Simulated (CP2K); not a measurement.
# Core excitations of oxygen difluoride, part 2 of 2

Wanted: line positions and strengths at the O K and F K edges of oxygen difluoride.

CP2K 2026.2; core excitations of oxygen difluoride by linear-response TDDFT with core-valence separation.

So far. Step 4 (GW2X correction, O K edge): Against PBEh(45%) in aug-cc-pVTZ, the leading line moves by +4.34 eV, to 533.07 eV. Step 6 (GW2X correction, F K edge): Against PBEh(45%) in aug-cc-pVTZ, the leading line moves by +4.07 eV, to 681.57 eV.

## Step 7: Another functional, O K edge

Level of this step: core excitations by linear-response TDDFT with core-valence separation, all-electron GAPW, BHandHLYP (CP2K).

Changed: functional from PBEh(45%) to BHandHLYP.

Input file run.inp:

```
&GLOBAL
  PROJECT mol
  RUN_TYPE ENERGY
  PRINT_LEVEL LOW
  PREFERRED_DIAG_LIBRARY SCALAPACK
&END GLOBAL
&FORCE_EVAL
  &DFT
    BASIS_SET_FILE_NAME EMSL_BASIS_SETS
    POTENTIAL_FILE_NAME POTENTIAL
    AUTO_BASIS RI_XAS MEDIUM
    CHARGE 0
    &MGRID
      CUTOFF 300
      REL_CUTOFF 50
      NGRIDS 5
    &END MGRID
    &QS
      METHOD GAPW
    &END QS
    &POISSON
      PERIODIC NONE
      PSOLVER WAVELET
    &END POISSON
    &SCF
      SCF_GUESS ATOMIC
      EPS_SCF 1.0E-07
      MAX_SCF 60
    &END SCF
    &XC
      &XC_FUNCTIONAL
        &HYB_GGA_XC_BHANDHLYP
        &END HYB_GGA_XC_BHANDHLYP
      &END XC_FUNCTIONAL
      &HF
        FRACTION 0.5
        &MEMORY
          MAX_MEMORY 3600
        &END MEMORY
      &END HF
    &END XC
    &XAS_TDP
      &DONOR_STATES
        DEFINE_EXCITED BY_INDEX
        ATOM_LIST 2
        STATE_TYPES 1s
        N_SEARCH 3
        LOCALIZE
      &END DONOR_STATES
      TAMM_DANCOFF T
      N_EXCITED 30
      GRID O 150 200
      &KERNEL
        RI_REGION 3
        &XC_FUNCTIONAL
          &HYB_GGA_XC_BHANDHLYP
          &END HYB_GGA_XC_BHANDHLYP
        &END XC_FUNCTIONAL
        &EXACT_EXCHANGE
          FRACTION 0.5
        &END EXACT_EXCHANGE
      &END KERNEL
    &END XAS_TDP
    &LOCALIZE
    &END LOCALIZE
  &END DFT
  &SUBSYS
    &CELL
      ABC 11 11 11
      PERIODIC NONE
    &END CELL
    &TOPOLOGY
      &CENTER_COORDINATES
      &END CENTER_COORDINATES
    &END TOPOLOGY
    &COORD
      F    -1.116570   -0.296833   -0.000000
      O    -0.000003    0.593660    0.000000
      F     1.116573   -0.296827    0.000000
    &END COORD
    &KIND F
      BASIS_SET aug-cc-pVTZ
      POTENTIAL ALL
    &END KIND
    &KIND O
      BASIS_SET aug-cc-pVTZ
      POTENTIAL ALL
    &END KIND
  &END SUBSYS
&END FORCE_EVAL
```

Run with:

```sh
$ OMP_NUM_THREADS=2 cp2k.psmp -i run.inp -o run.out
```

Numbers of over 12 decimals in the logs are rounded to 6 here.

The log of the run:

```text
 [... SCF ...]
 Total energy:                                              -274.641056
 [...]
  # Start of calculations for donor state of type 1s for atom   2 of kind O
    The following localized MO(s) have been associated with the donor state(s)
    based on the overlap with the components of a minimal STO basis:
                                             Spin   MO index     overlap(sum)
                                                1          3          0.99828
    The next best overlap for spin 1 is 0.00000 for MO with index    1
    Mulliken population analysis retricted to the associated MO(s) yields:
                                                  Spin  MO index     charge
                                                     1         3      0.999
    Calculations done:
    First singlet XAS excitation energy (eV):                530.903206
  !===========================================================================!
  !     End of TDDFPT driven X-rays absorption spectroscopy calculations      !
  !===========================================================================!
 ENERGY| Total FORCE_EVAL ( QS ) energy [hartree]           -274.641056
```

It took 50 s on 2 threads of Arm Neoverse N1, shared host; peak memory 1.4 GiB; 85 s of CPU time.

Against PBEh(45%) in aug-cc-pVTZ, the leading line moves by +2.17 eV, to 530.90 eV. The next line of O2 over the strength cut lies 0.08 eV higher, against 0.01.

## Step 8: Another functional, F K edge

Changed: functional from PBEh(45%) to PBE0.

Input file run.inp:

```
&GLOBAL
  PROJECT mol
  RUN_TYPE ENERGY
  PRINT_LEVEL LOW
  PREFERRED_DIAG_LIBRARY SCALAPACK
&END GLOBAL
&FORCE_EVAL
  &DFT
    BASIS_SET_FILE_NAME EMSL_BASIS_SETS
    POTENTIAL_FILE_NAME POTENTIAL
    AUTO_BASIS RI_XAS MEDIUM
    CHARGE 0
    &MGRID
      CUTOFF 300
      REL_CUTOFF 50
      NGRIDS 5
    &END MGRID
    &QS
      METHOD GAPW
    &END QS
    &POISSON
      PERIODIC NONE
      PSOLVER WAVELET
    &END POISSON
    &SCF
      SCF_GUESS ATOMIC
      EPS_SCF 1.0E-07
      MAX_SCF 60
    &END SCF
    &XC
      &XC_FUNCTIONAL
        &HYB_GGA_XC_PBEH
        &END HYB_GGA_XC_PBEH
      &END XC_FUNCTIONAL
      &HF
        FRACTION 0.25
        &MEMORY
          MAX_MEMORY 3600
        &END MEMORY
      &END HF
    &END XC
    &XAS_TDP
      &DONOR_STATES
        DEFINE_EXCITED BY_INDEX
        ATOM_LIST 1
        STATE_TYPES 1s
        N_SEARCH 3
        LOCALIZE
      &END DONOR_STATES
      TAMM_DANCOFF T
      N_EXCITED 30
      GRID F 150 200
      &KERNEL
        RI_REGION 3
        &XC_FUNCTIONAL
          &HYB_GGA_XC_PBEH
          &END HYB_GGA_XC_PBEH
        &END XC_FUNCTIONAL
        &EXACT_EXCHANGE
          FRACTION 0.25
        &END EXACT_EXCHANGE
      &END KERNEL
    &END XAS_TDP
    &LOCALIZE
    &END LOCALIZE
  &END DFT
  &SUBSYS
    &CELL
      ABC 11 11 11
      PERIODIC NONE
    &END CELL
    &TOPOLOGY
      &CENTER_COORDINATES
      &END CENTER_COORDINATES
    &END TOPOLOGY
    &COORD
      F    -1.116570   -0.296833   -0.000000
      O    -0.000003    0.593660    0.000000
      F     1.116573   -0.296827    0.000000
    &END COORD
    &KIND F
      BASIS_SET aug-cc-pVTZ
      POTENTIAL ALL
    &END KIND
    &KIND O
      BASIS_SET aug-cc-pVTZ
      POTENTIAL ALL
    &END KIND
  &END SUBSYS
&END FORCE_EVAL
```

The log of the run:

```text
 [... SCF ...]
 Total energy:                                              -274.504201
 [...]
  # Start of calculations for donor state of type 1s for atom   1 of kind F
    The following localized MO(s) have been associated with the donor state(s)
    based on the overlap with the components of a minimal STO basis:
                                             Spin   MO index     overlap(sum)
                                                1          1          0.99913
    The next best overlap for spin 1 is 0.00000 for MO with index    1
    Mulliken population analysis retricted to the associated MO(s) yields:
                                                  Spin  MO index     charge
                                                     1         1      1.000
    Calculations done:
    First singlet XAS excitation energy (eV):                669.411612
  !===========================================================================!
  !     End of TDDFPT driven X-rays absorption spectroscopy calculations      !
  !===========================================================================!
 ENERGY| Total FORCE_EVAL ( QS ) energy [hartree]           -274.504201
```

It took 86 s on 2 threads; peak memory 1.4 GiB; 1.7 min of CPU time.

Against PBEh(45%) in aug-cc-pVTZ, the leading line moves by -8.09 eV, to 669.41 eV; the strength of F1's goes from 0.0638 to 0.0545. The next line of F1 over the strength cut lies 2.57 eV higher, against 5.28.

## Step 9: GW2X on another functional, O K edge

Changed: functional from PBEh(45%) to BHandHLYP and GW2X switched on. The orbitals of the earlier run with this functional and basis are copied in, so most of the SCF is skipped.

Input file run.inp:

```
&GLOBAL
  PROJECT mol
  RUN_TYPE ENERGY
  PRINT_LEVEL LOW
  PREFERRED_DIAG_LIBRARY SCALAPACK
&END GLOBAL
&FORCE_EVAL
  &DFT
    BASIS_SET_FILE_NAME EMSL_BASIS_SETS
    POTENTIAL_FILE_NAME POTENTIAL
    AUTO_BASIS RI_XAS MEDIUM
    CHARGE 0
    &MGRID
      CUTOFF 300
      REL_CUTOFF 50
      NGRIDS 5
    &END MGRID
    &QS
      METHOD GAPW
    &END QS
    &POISSON
      PERIODIC NONE
      PSOLVER WAVELET
    &END POISSON
    &SCF
      SCF_GUESS RESTART
      EPS_SCF 1.0E-07
      MAX_SCF 60
    &END SCF
    &XC
      &XC_FUNCTIONAL
        &HYB_GGA_XC_BHANDHLYP
        &END HYB_GGA_XC_BHANDHLYP
      &END XC_FUNCTIONAL
      &HF
        FRACTION 0.5
        &MEMORY
          MAX_MEMORY 3600
        &END MEMORY
      &END HF
    &END XC
    &XAS_TDP
      &DONOR_STATES
        DEFINE_EXCITED BY_INDEX
        ATOM_LIST 2
        STATE_TYPES 1s
        N_SEARCH 3
        LOCALIZE
      &END DONOR_STATES
      TAMM_DANCOFF T
      N_EXCITED 30
      GRID O 150 200
      &KERNEL
        RI_REGION 3
        &XC_FUNCTIONAL
          &HYB_GGA_XC_BHANDHLYP
          &END HYB_GGA_XC_BHANDHLYP
        &END XC_FUNCTIONAL
        &EXACT_EXCHANGE
          FRACTION 0.5
        &END EXACT_EXCHANGE
      &END KERNEL
      &GW2X
      &END GW2X
    &END XAS_TDP
    &LOCALIZE
    &END LOCALIZE
  &END DFT
  &SUBSYS
    &CELL
      ABC 11 11 11
      PERIODIC NONE
    &END CELL
    &TOPOLOGY
      &CENTER_COORDINATES
      &END CENTER_COORDINATES
    &END TOPOLOGY
    &COORD
      F    -1.116570   -0.296833   -0.000000
      O    -0.000003    0.593660    0.000000
      F     1.116573   -0.296827    0.000000
    &END COORD
    &KIND F
      BASIS_SET aug-cc-pVTZ
      POTENTIAL ALL
    &END KIND
    &KIND O
      BASIS_SET aug-cc-pVTZ
      POTENTIAL ALL
    &END KIND
  &END SUBSYS
&END FORCE_EVAL
```

The log of the run:

```text
 [... SCF ...]
 Total energy:                                              -274.641056
 [...]
  # Start of calculations for donor state of type 1s for atom   2 of kind O
    The following localized MO(s) have been associated with the donor state(s)
    based on the overlap with the components of a minimal STO basis:
                                             Spin   MO index     overlap(sum)
                                                1          3          0.99828
[...]
4                        0.000046
      Final GW2X shift for this donor MO (eV):   1.037765
    Calculations done:
    First singlet XAS excitation energy (eV):                531.940977
    Ionization potentials for XPS (GW2X):                    543.531699
  !===========================================================================!
  !     End of TDDFPT driven X-rays absorption spectroscopy calculations      !
  !===========================================================================!
 ENERGY| Total FORCE_EVAL ( QS ) energy [hartree]           -273.544093
```

Elapsed: 37 s, on 2 threads; peak memory 1.4 GiB.

The closing ENERGY line (-273.544 Ha) differs from the SCF total energy (-274.641 Ha); it is printed after the GW2X step and isn't used here.

Against PBEh(45%) in aug-cc-pVTZ, the leading line moves by +3.21 eV, to 531.94 eV. The next line of O2 over the strength cut lies 0.07 eV higher, against 0.01.

```csv
atom,GW2X shift (eV),core ionisation energy (eV),leading line (eV),term value (eV)
O2,1.04,543.53,531.94,11.59
```

## Step 10: GW2X on another functional, F K edge

Changed: functional from PBEh(45%) to PBE0 and GW2X switched on. The orbitals of the earlier run with this functional and basis are copied in, so most of the SCF is skipped.

Input file run.inp:

```
&GLOBAL
  PROJECT mol
  RUN_TYPE ENERGY
  PRINT_LEVEL LOW
  PREFERRED_DIAG_LIBRARY SCALAPACK
&END GLOBAL
&FORCE_EVAL
  &DFT
    BASIS_SET_FILE_NAME EMSL_BASIS_SETS
    POTENTIAL_FILE_NAME POTENTIAL
    AUTO_BASIS RI_XAS MEDIUM
    CHARGE 0
    &MGRID
      CUTOFF 300
      REL_CUTOFF 50
      NGRIDS 5
    &END MGRID
    &QS
      METHOD GAPW
    &END QS
    &POISSON
      PERIODIC NONE
      PSOLVER WAVELET
    &END POISSON
    &SCF
      SCF_GUESS RESTART
      EPS_SCF 1.0E-07
      MAX_SCF 60
    &END SCF
    &XC
      &XC_FUNCTIONAL
        &HYB_GGA_XC_PBEH
        &END HYB_GGA_XC_PBEH
      &END XC_FUNCTIONAL
      &HF
        FRACTION 0.25
        &MEMORY
          MAX_MEMORY 3600
        &END MEMORY
      &END HF
    &END XC
    &XAS_TDP
      &DONOR_STATES
        DEFINE_EXCITED BY_INDEX
        ATOM_LIST 1
        STATE_TYPES 1s
        N_SEARCH 3
        LOCALIZE
      &END DONOR_STATES
      TAMM_DANCOFF T
      N_EXCITED 30
      GRID F 150 200
      &KERNEL
        RI_REGION 3
        &XC_FUNCTIONAL
          &HYB_GGA_XC_PBEH
          &END HYB_GGA_XC_PBEH
        &END XC_FUNCTIONAL
        &EXACT_EXCHANGE
          FRACTION 0.25
        &END EXACT_EXCHANGE
      &END KERNEL
      &GW2X
      &END GW2X
    &END XAS_TDP
    &LOCALIZE
    &END LOCALIZE
  &END DFT
  &SUBSYS
    &CELL
      ABC 11 11 11
      PERIODIC NONE
    &END CELL
    &TOPOLOGY
      &CENTER_COORDINATES
      &END CENTER_COORDINATES
    &END TOPOLOGY
    &COORD
      F    -1.116570   -0.296833   -0.000000
      O    -0.000003    0.593660    0.000000
      F     1.116573   -0.296827    0.000000
    &END COORD
    &KIND F
      BASIS_SET aug-cc-pVTZ
      POTENTIAL ALL
    &END KIND
    &KIND O
      BASIS_SET aug-cc-pVTZ
      POTENTIAL ALL
    &END KIND
  &END SUBSYS
&END FORCE_EVAL
```

The log of the run:

```text
 [... SCF ...]
 Total energy:                                              -274.504201
 [...]
  # Start of calculations for donor state of type 1s for atom   1 of kind F
    The following localized MO(s) have been associated with the donor state(s)
    based on the overlap with the components of a minimal STO basis:
                                             Spin   MO index     overlap(sum)
                                                1          1          0.99913
[...]
4                        0.000129
      Final GW2X shift for this donor MO (eV):  15.032411
    Calculations done:
    First singlet XAS excitation energy (eV):                684.444027
    Ionization potentials for XPS (GW2X):                    691.686162
  !===========================================================================!
  !     End of TDDFPT driven X-rays absorption spectroscopy calculations      !
  !===========================================================================!
 ENERGY| Total FORCE_EVAL ( QS ) energy [hartree]           -273.532130
```

Wall time 29 s (2 threads); peak memory 1.4 GiB; 40 s of CPU time.

The closing ENERGY line (-273.532 Ha) differs from the SCF total energy (-274.504 Ha); it is printed after the GW2X step and isn't used here.

Against PBEh(45%) in aug-cc-pVTZ, the leading line moves by +6.94 eV, to 684.44 eV. The next line of F1 over the strength cut lies 2.57 eV higher, against 5.28.

```csv
atom,GW2X shift (eV),core ionisation energy (eV),leading line (eV),term value (eV)
F1,15.03,691.69,684.44,7.25
```

## Step 11: Another functional, O K edge

Changed: functional from PBEh(45%) to PBEh(60%).

Input file run.inp:

```
&GLOBAL
  PROJECT mol
  RUN_TYPE ENERGY
  PRINT_LEVEL LOW
  PREFERRED_DIAG_LIBRARY SCALAPACK
&END GLOBAL
&FORCE_EVAL
  &DFT
    BASIS_SET_FILE_NAME EMSL_BASIS_SETS
    POTENTIAL_FILE_NAME POTENTIAL
    AUTO_BASIS RI_XAS MEDIUM
    CHARGE 0
    &MGRID
      CUTOFF 300
      REL_CUTOFF 50
      NGRIDS 5
    &END MGRID
    &QS
      METHOD GAPW
    &END QS
    &POISSON
      PERIODIC NONE
      PSOLVER WAVELET
    &END POISSON
    &SCF
      SCF_GUESS ATOMIC
      EPS_SCF 1.0E-07
      MAX_SCF 60
    &END SCF
    &XC
      &XC_FUNCTIONAL
        &HYB_GGA_XC_PBEH
          _BETA 0.60
        &END HYB_GGA_XC_PBEH
      &END XC_FUNCTIONAL
      &HF
        FRACTION 0.6
        &MEMORY
          MAX_MEMORY 3600
        &END MEMORY
      &END HF
    &END XC
    &XAS_TDP
      &DONOR_STATES
        DEFINE_EXCITED BY_INDEX
        ATOM_LIST 2
        STATE_TYPES 1s
        N_SEARCH 3
        LOCALIZE
      &END DONOR_STATES
      TAMM_DANCOFF T
      N_EXCITED 30
      GRID O 150 200
      &KERNEL
        RI_REGION 3
        &XC_FUNCTIONAL
          &HYB_GGA_XC_PBEH
            _BETA 0.60
          &END HYB_GGA_XC_PBEH
        &END XC_FUNCTIONAL
        &EXACT_EXCHANGE
          FRACTION 0.6
        &END EXACT_EXCHANGE
      &END KERNEL
    &END XAS_TDP
    &LOCALIZE
    &END LOCALIZE
  &END DFT
  &SUBSYS
    &CELL
      ABC 11 11 11
      PERIODIC NONE
    &END CELL
    &TOPOLOGY
      &CENTER_COORDINATES
      &END CENTER_COORDINATES
    &END TOPOLOGY
    &COORD
      F    -1.116570   -0.296833   -0.000000
      O    -0.000003    0.593660    0.000000
      F     1.116573   -0.296827    0.000000
    &END COORD
    &KIND F
      BASIS_SET aug-cc-pVTZ
      POTENTIAL ALL
    &END KIND
    &KIND O
      BASIS_SET aug-cc-pVTZ
      POTENTIAL ALL
    &END KIND
  &END SUBSYS
&END FORCE_EVAL
```

The log of the run:

```text
 [... SCF ...]
 Total energy:                                              -274.472567
 [...]
  # Start of calculations for donor state of type 1s for atom   2 of kind O
    The following localized MO(s) have been associated with the donor state(s)
    based on the overlap with the components of a minimal STO basis:
                                             Spin   MO index     overlap(sum)
                                                1          3          0.99848
    The next best overlap for spin 1 is 0.00000 for MO with index    1
    Mulliken population analysis retricted to the associated MO(s) yields:
                                                  Spin  MO index     charge
                                                     1         3      0.999
    Calculations done:
    First singlet XAS excitation energy (eV):                533.612228
  !===========================================================================!
  !     End of TDDFPT driven X-rays absorption spectroscopy calculations      !
  !===========================================================================!
 ENERGY| Total FORCE_EVAL ( QS ) energy [hartree]           -274.472567
```

Elapsed: 57 s, on 2 threads; peak memory 1.4 GiB.

Against PBEh(45%) in aug-cc-pVTZ, the leading line moves by +4.88 eV, to 533.61 eV; the strength of O2's goes from 0.0905 to 0.0981. The next line of O2 over the strength cut lies 0.26 eV higher, against 0.01.

## Step 12: The O K edge level by level

```csv
level,exact exchange (%),O2 (eV)
PBEh(45%),45,528.73
BHandHLYP,50,530.90
PBEh(60%),60,533.61
PBEh(45%) + GW2X,45,533.07
BHandHLYP + GW2X,50,531.94
```

Leading lines.

## Step 13: The F K edge level by level

```csv
level,exact exchange (%),F1 (eV)
PBE0,25,669.41
PBEh(45%),45,677.50
PBE0 + GW2X,25,684.44
PBEh(45%) + GW2X,45,681.57
```

Leading lines.

## Step 14: Outcome

```
O 1s ionisation energy, PBEh(45%) + GW2X  : O2 543.76 eV
F 1s ionisation energy, PBEh(45%) + GW2X  : F1 692.03 eV
O K edge, leading lines, PBEh(45%) + GW2X : O2 533.07 eV
F K edge, leading lines, PBEh(45%) + GW2X : F1 681.57 eV
```

In words: With GW2X the ionisation energy of O2 follows the functional less (543.76 and 543.53 eV) than the term value does (10.69 and 11.59 eV). At the O K edge the leading line of O2 moves from 528.7 eV (PBEh(45%)) to 533.6 eV (PBEh(60%)); with GW2X it lies at 533.1 eV (PBEh(45%)) and 531.9 eV (BHandHLYP). With GW2X the ionisation energy of F1 follows the functional less (691.69 and 692.03 eV) than the term value does (7.25 and 10.46 eV). At the F K edge the leading line of F1 moves from 669.4 eV (PBE0) to 677.5 eV (PBEh(45%)); with GW2X it lies at 684.4 eV (PBE0) and 681.6 eV (PBEh(45%)). Lines are vertical, at one geometry, with no vibrational structure. GW2X ionisation energies and lines can be off by 1 to 2 eV either way, and a good line position may hide errors that cancel. These values hold no scalar relativity, about 0.4 eV for O 1s. Rydberg lines, and the discretised continuum above threshold, depend on the basis and the box.

[Banner, clock and machine lines of the logs are left out without a mark of their own.]

[Logs are printed without paths, hosts, clocks, repeated set-up lines and the standing remarks that a program may print on its own settings, such as how far it seeks lower states.]

[Hosts, paths, dates, database ids (printed as entryN), source tags and the programs' standing remarks are cut or masked in the printed files.]
